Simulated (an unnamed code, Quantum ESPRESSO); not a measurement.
# Si3Os (Pm-3m): what goes wrong in a phonon run

Wanted: the program's answer to mistakes in the inputs for Si3Os (Pm-3m).

Program: Quantum ESPRESSO 7.5. Level of theory: DFT LDA, scalar-relativistic, plane waves, JTH PAW pseudopotentials. Results are calculated unless marked as measured.

The structure was built from a prototype and need not be the compound's stable phase.

### 1. Starting point

It takes space group Pm-3m (No. 221, cubic). The conventional cell has a = 3.733 Å, b = 3.733 Å, c = 3.733 Å, α = 90.00°, β = 90.00°, γ = 90.00°. Nearest to Os lie 12 Si at 2.64 Å. Si has 4 Os at 2.64 Å and 8 Si at 2.64 Å nearest. Farther neighbours are not listed.

Coordinates:

```
Os Si
1.0
     3.73252    0.00000    0.00000
     0.00000    3.73252    0.00000
     0.00000    0.00000    3.73252
Os Si
1 3
Direct
  0.00000 0.00000 0.00000
  0.00000 0.50000 0.50000
  0.50000 0.00000 0.50000
  0.50000 0.50000 0.00000
```

### 2. Self-consistent run for the response

Perturbation theory inherits every error of the wavefunctions, so the threshold is set near the limit of the arithmetic. Occupations are smeared.

File scf.in:

```
 &control
    calculation='scf',
    prefix='x',
    outdir='./tmp',
    pseudo_dir='./pseudo',
    tprnfor=.true.,
    tstress=.true.,
 /
 &system
    ibrav=1,
    celldm(1)=7.05344256,
    nat=4,
    ntyp=2,
    ecutwfc=40.0,
    ecutrho=200.0,
    occupations='smearing',
    smearing='mv',
    degauss=0.02,
 /
 &electrons
    conv_thr=1.0d-12,
    mixing_beta=0.7,
    electron_maxstep=100,
 /
ATOMIC_SPECIES
 Os    190.2300  Os.upf
 Si     28.0850  Si.upf
ATOMIC_POSITIONS crystal
 Os     0.000000000   0.000000000   0.000000000
 Si     0.000000000   0.500000000   0.500000000
 Si     0.500000000   0.000000000   0.500000000
 Si     0.500000000   0.500000000   0.000000000
K_POINTS automatic
 10 10 10 0 0 0
```

Started as:

```console
$ OMP_NUM_THREADS=1 mpirun -n 4 pw.x -nk 4 -in scf.in > scf.out
```

Output:

```text
[banners, grids, parts of the stress and lines that vanish by symmetry left out]
Program PWSCF v.7.5
     file Os.upf: wavefunction(s)  6S 0S 0P 0P 5D 0D renormalized
     file Si.upf: wavefunction(s)  0S 0P renormalized
[...]
kinetic-energy cutoff     =      40.0000  Ry
     charge density cutoff     =     200.0000  Ry
     scf convergence threshold =      1.0E-12
[...]
Exchange-correlation= SLA PW NOGX NOGC
                           (   1   4   0   0   0   0   0)
[...]
48 Sym. Ops., with inversion, found
[...]
number of k points=    56  Marzari-Vanderbilt smearing, width (Ry)=  0.0200
[...]
End of self-consistent calculation
[...]
the Fermi energy is    14.3200 ev
!    total energy              =    -811.99801160 Ry
[...]
convergence has been achieved in  16 iterations
[...]
atom    1 type  1   force =     0.00000000    0.00000000    0.00000000
     atom    2 type  2   force =     0.00000000    0.00000000    0.00000000
     atom    3 type  2   force =     0.00000000    0.00000000    0.00000000
     atom    4 type  2   force =     0.00000000    0.00000000    0.00000000
     Total force =     0.000000     Total SCF correction =     0.000000
[...]
total   stress  (Ry/bohr**3)                   (kbar)     P=       -0.26
[...]
XML data file, charge density, pseudopotentials, collected wavefunctions

   JOB DONE.
```

The job ended after 7.2 s (4 MPI ranks of Intel Xeon 6975P-C (Granite Rapids), shared host).

Read from the output:

```
volume per atom   : 13.00 Å³
pressure          : -0.02600 GPa
gap on the k-mesh : 0 eV
```

The cell stands at -0.026 GPa, close enough for phonons.

### 3. Zone-centre response

At q = 0 one unit cell holds all displacements; symmetry groups them into irreducible representations that are solved one by one. With smeared occupations no response to a homogeneous field can be asked.

File ph.in:

```
phonons
 &inputph
    prefix='x',
    outdir='./tmp',
    fildyn='g.dyn',
    tr2_ph=1.0d-18,
    alpha_mix(1)=0.4,
    nmix_ph=8,
 /
0.000000000000 0.000000000000 0.000000000000
```

Started as:

```console
$ OMP_NUM_THREADS=1 mpirun -n 4 ph.x -nk 4 -in ph.in > ph.out
```

Output:

```text
[banners, grids, parts of the stress and lines that vanish by symmetry left out]
[banner, memory and clock lines left out]
Program PHONON v.7.5

     ./tmp/x.save/

     file Os.upf: wavefunction(s)  6S 0S 0P 0P 5D 0D renormalized
     file Si.upf: wavefunction(s)  0S 0P renormalized

     IMPORTANT: XC functional enforced from input :
     Exchange-correlation= PW
                           (   1   4   0   0   0   0   0)
     Any further DFT definition will be discarded
     Please, verify this is what you really want

     G-vector sticks info

     Check: negative core charge=   -0.000004

     negative rho (up, down):  1.964E-02 0.000E+00
     Reading collected, re-writing distributed wavefunctions in ./tmp/

     Number and degeneracy of irreps per q-point
       N         xq(1)         xq(2)         xq(3)   N irreps
       1   0.000000000   0.000000000   0.000000000       4
        3   3   3   3

     Calculation of q =    0.0000000   0.0000000   0.0000000

     phonons

     bravais-lattice index     =            1
     lattice parameter (alat)  =       7.0534  a.u.
     unit-cell volume          =     350.9162 (a.u.)^3
     number of atoms/cell      =            4
     number of atomic types    =            2
     kinetic-energy cut-off    =      40.0000  Ry
     charge density cut-off    =     200.0000  Ry
     convergence threshold     =      1.0E-18
     beta                      =       0.4000
     number of iterations used =            8
     Exchange-correlation= PW
                           (   1   4   0   0   0   0   0)

     celldm(1)=    7.05344  celldm(2)=    0.00000  celldm(3)=    0.00000
     celldm(4)=    0.00000  celldm(5)=    0.00000  celldm(6)=    0.00000

     crystal axes: (cart. coord. in units of alat)
               a(1) = (  1.0000  0.0000  0.0000 )
               a(2) = (  0.0000  1.0000  0.0000 )
               a(3) = (  0.0000  0.0000  1.0000 )

     reciprocal axes: (cart. coord. in units 2 pi/alat)
               b(1) = (  1.0000  0.0000  0.0000 )
               b(2) = (  0.0000  1.0000  0.0000 )
               b(3) = (  0.0000  0.0000  1.0000 )

     Atoms inside the unit cell:

     Cartesian axes

     site n.  atom      mass           positions (alat units)
        1  Os    190.2300   tau(    1) = (    0.00000    0.00000    0.00000  )
        2  Si     28.0850   tau(    2) = (    0.00000    0.50000    0.50000  )
        3  Si     28.0850   tau(    3) = (    0.50000    0.00000    0.50000  )
        4  Si     28.0850   tau(    4) = (    0.50000    0.50000    0.00000  )

     Computing dynamical matrix for
                    q = (   0.0000000   0.0000000   0.0000000 )

     49 Sym.Ops. (with q -> -q+G )

     G cutoff =  252.0418  (  16831 G-vectors)     FFT grid: ( 32, 32, 32)
     G cutoff =  201.6334  (  11981 G-vectors)  smooth grid: ( 30, 30, 30)

     number of k points=    56  Marzari-Vanderbilt smearing, width (Ry)=  0.0200
                       cart. coord. in units 2pi/alat
        k(    1) = (   0.0000000   0.0000000   0.0000000), wk =   0.0020000
        k(    2) = (   0.0000000   0.0000000   0.1000000), wk =   0.0120000
        k(    3) = (   0.0000000   0.0000000   0.2000000), wk =   0.0120000
        [... further k-points left out ...]

     PseudoPot. # 1 for Os read from file:
     ./pseudo/Os.upf
     Pseudo is Projector augmented-wave + core cor, Zval =  8.0
     Shape of augmentation charge: SINC**2
     Using radial grid of 1124 points,  6 beta functions with:
                l(1) =   0
                l(2) =   0
                l(3) =   1
                l(4) =   1
                l(5) =   2
                l(6) =   2
     Q(r) pseudized with 0 coefficients

     PseudoPot. # 2 for Si read from file:
     ./pseudo/Si.upf
     Pseudo is Projector augmented-wave + core cor, Zval =  4.0
     Shape of augmentation charge: BESSEL
     Using radial grid of  988 points,  4 beta functions with:
                l(1) =   0
                l(2) =   0
                l(3) =   1
                l(4) =   1
     Q(r) pseudized with 0 coefficients

     Mode symmetry, O_h (m-3m)  point group:

     Atomic displacements:
     There are    4 irreducible representations

     Representation     1      3 modes -  To be done

     Representation     2      3 modes -  To be done

     Representation     3      3 modes -  To be done

     Representation     4      3 modes -  To be done

     Alpha used in Ewald sum =   2.0000

     negative rho (up, down):  1.964E-02 0.000E+00

     Representation #   1 modes #   1   2   3

     Self-consistent Calculation
      iter #   1   av.it.:   5.8
      thresh= 1.000E-02 alpha_mix =  0.400 |ddv_scf|^2 =  3.149E-07
      iter #   2   av.it.:  14.8
      thresh= 5.612E-05 alpha_mix =  0.400 |ddv_scf|^2 =  3.809E-09
      iter #   3   av.it.:  14.0
      thresh= 6.172E-06 alpha_mix =  0.400 |ddv_scf|^2 =  1.231E-09
      iter #   4   av.it.:  14.9
      thresh= 3.508E-06 alpha_mix =  0.400 |ddv_scf|^2 =  6.927E-12
      iter #   5   av.it.:  15.6
      thresh= 2.632E-07 alpha_mix =  0.400 |ddv_scf|^2 =  9.432E-14
      iter #   6   av.it.:  14.9
      thresh= 3.071E-08 alpha_mix =  0.400 |ddv_scf|^2 =  1.628E-14
      iter #   7   av.it.:  15.0
      thresh= 1.276E-08 alpha_mix =  0.400 |ddv_scf|^2 =  3.716E-16
      iter #   8   av.it.:  15.4
      thresh= 1.928E-09 alpha_mix =  0.400 |ddv_scf|^2 =  7.131E-18
      iter #   9   av.it.:  15.0
      thresh= 2.670E-10 alpha_mix =  0.400 |ddv_scf|^2 =  1.390E-19

     End of self-consistent calculation

     Convergence has been achieved

     Representation #   2 modes #   4   5   6

     Self-consistent Calculation
      iter #   1   av.it.:   4.7
      thresh= 1.000E-02 alpha_mix =  0.400 |ddv_scf|^2 =  6.971E-08
      iter #   2   av.it.:  14.0
      thresh= 2.640E-05 alpha_mix =  0.400 |ddv_scf|^2 =  3.723E-09
      iter #   3   av.it.:  13.5
      thresh= 6.102E-06 alpha_mix =  0.400 |ddv_scf|^2 =  1.076E-09
      iter #   4   av.it.:  14.3
      thresh= 3.280E-06 alpha_mix =  0.400 |ddv_scf|^2 =  1.414E-11
      iter #   5   av.it.:  14.7
      thresh= 3.760E-07 alpha_mix =  0.400 |ddv_scf|^2 =  2.969E-13
[...]
End of self-consistent calculation

     Convergence has been achieved

     Representation #   3 modes #   7   8   9

     Self-consistent Calculation
[...]
End of self-consistent calculation

     Convergence has been achieved

     Representation #   4 modes #  10  11  12

     Self-consistent Calculation
[...]
iter #   2   av.it.:  14.0
      thresh= 1.117E-05 alpha_mix =  0.400 |ddv_scf|^2 =  3.746E-09
      iter #   3   av.it.:  14.6
      thresh= 6.120E-06 alpha_mix =  0.400 |ddv_scf|^2 =  1.088E-10
      iter #   4   av.it.:  14.6
      thresh= 1.043E-06 alpha_mix =  0.400 |ddv_scf|^2 =  7.678E-13
      iter #   5   av.it.:  13.7
      thresh= 8.762E-08 alpha_mix =  0.400 |ddv_scf|^2 =  2.521E-13
      iter #   6   av.it.:  14.7
      thresh= 5.021E-08 alpha_mix =  0.400 |ddv_scf|^2 =  3.156E-16
      iter #   7   av.it.:  14.6
      thresh= 1.776E-09 alpha_mix =  0.400 |ddv_scf|^2 =  2.908E-17
      iter #   8   av.it.:  14.5
      thresh= 5.393E-10 alpha_mix =  0.400 |ddv_scf|^2 =  7.036E-20

     End of self-consistent calculation

     Convergence has been achieved

     Number of q in the star =    1
     List of q in the star:
          1   0.000000000   0.000000000   0.000000000

     Diagonalizing the dynamical matrix

     q = (    0.000000000   0.000000000   0.000000000 )

 **************************************************************************
     freq (    1) =      -3.776760 [THz] =    -125.979138 [cm-1]
     freq (    2) =      -3.776760 [THz] =    -125.979138 [cm-1]
     freq (    3) =      -3.776760 [THz] =    -125.979138 [cm-1]
     freq (    4) =      -0.107195 [THz] =      -3.575628 [cm-1]
     freq (    5) =      -0.107195 [THz] =      -3.575628 [cm-1]
     freq (    6) =      -0.107195 [THz] =      -3.575628 [cm-1]
     freq (    7) =       4.106599 [THz] =     136.981395 [cm-1]
     freq (    8) =       4.106599 [THz] =     136.981395 [cm-1]
     freq (    9) =       4.106599 [THz] =     136.981395 [cm-1]
     freq (   10) =       8.949041 [THz] =     298.507870 [cm-1]
     freq (   11) =       8.949041 [THz] =     298.507870 [cm-1]
     freq (   12) =       8.949041 [THz] =     298.507870 [cm-1]
 **************************************************************************

     Mode symmetry, O_h (m-3m)  point group:

     freq (   1-   3) =       -126.0  [cm-1]   --> T_1u G_15  G_4- I
     freq (   4-   6) =         -3.6  [cm-1]   --> T_1u G_15  G_4- I
     freq (   7-   9) =        137.0  [cm-1]   --> T_2u G_25  G_5-
     freq (  10-  12) =        298.5  [cm-1]   --> T_1u G_15  G_4- I
```

It took 84 s on 4 MPI ranks.

Numbers from this step:

| Property | Result |
| --- | --- |
| largest acoustic frequency at the zone centre before the sum rule | -3.58 cm⁻¹ |
| highest optical zone-centre mode (no LO-TO term) | 298.5 cm⁻¹ |
| lowest optical zone-centre mode | -126.0 cm⁻¹ |

The acoustic modes at Γ come out as far as 3.6 cm⁻¹ from zero, where they should vanish, a small numerical error. The lowest optical mode is imaginary, 126i cm⁻¹, an instability at this level and on this k mesh.

### 4. Zone-centre response: ldisp without a mesh

It starts from a fresh copy of the ground state of step 2.

ph.in, as its differences from that of step 3:

```diff
@@ -4,3 +4,3 @@
     outdir='./tmp',
-    fildyn='g.dyn',
+    fildyn='b.dyn',
     tr2_ph=1.0d-18,
@@ -8,2 +8,3 @@
     nmix_ph=8,
+    ldisp=.true.,
  /
```

Output:

```text
[banner, memory and clock lines left out]
Program PHONON v.7.5

     ./tmp/x.save/

     file Os.upf: wavefunction(s)  6S 0S 0P 0P 5D 0D renormalized
     file Si.upf: wavefunction(s)  0S 0P renormalized

     IMPORTANT: XC functional enforced from input :
     Exchange-correlation= PW
                           (   1   4   0   0   0   0   0)
     Any further DFT definition will be discarded
     Please, verify this is what you really want

     G-vector sticks info

     Check: negative core charge=   -0.000004

     negative rho (up, down):  1.964E-02 0.000E+00
     Reading collected, re-writing distributed wavefunctions in ./tmp/

 %%%%%%%%%%%%%%%%%%%%%%%%%%%%%%%%%%%%%%%%%%%%%%%%%%%%%%%%%%%%%%%%%%%%%%%%%%%%%%
     Error in routine phq_readin (1):
     nq1, nq2, and nq3 must be greater than 0
 %%%%%%%%%%%%%%%%%%%%%%%%%%%%%%%%%%%%%%%%%%%%%%%%%%%%%%%%%%%%%%%%%%%%%%%%%%%%%%

     stopping ...
```

Wall time 1.2 s (4 MPI ranks).

The program refused the input: “Error in routine phq_readin (1): nq1, nq2, and nq3 must be greater than 0”.

The fault: ldisp without a mesh.

ldisp needs nq1, nq2 and nq3.

### 5. What came out

| Property | Result |
| --- | --- |
| Ldisp without a mesh (ph.x) | refused: Error in routine phq_readin (1): nq1, nq2, and nq3 must be greater than 0 |

In words: An error message ends the chain for ldisp without a mesh.

[Host names and launcher messages were left out of these logs when they were recorded.]

[Logs are printed without paths, hosts, clocks, repeated set-up lines and the standing remarks that a program may print on its own settings, such as how far it seeks lower states.]

[Hosts, paths, dates, database ids (printed as entryN), source tags and the programs' standing remarks are cut or masked in the printed files.]
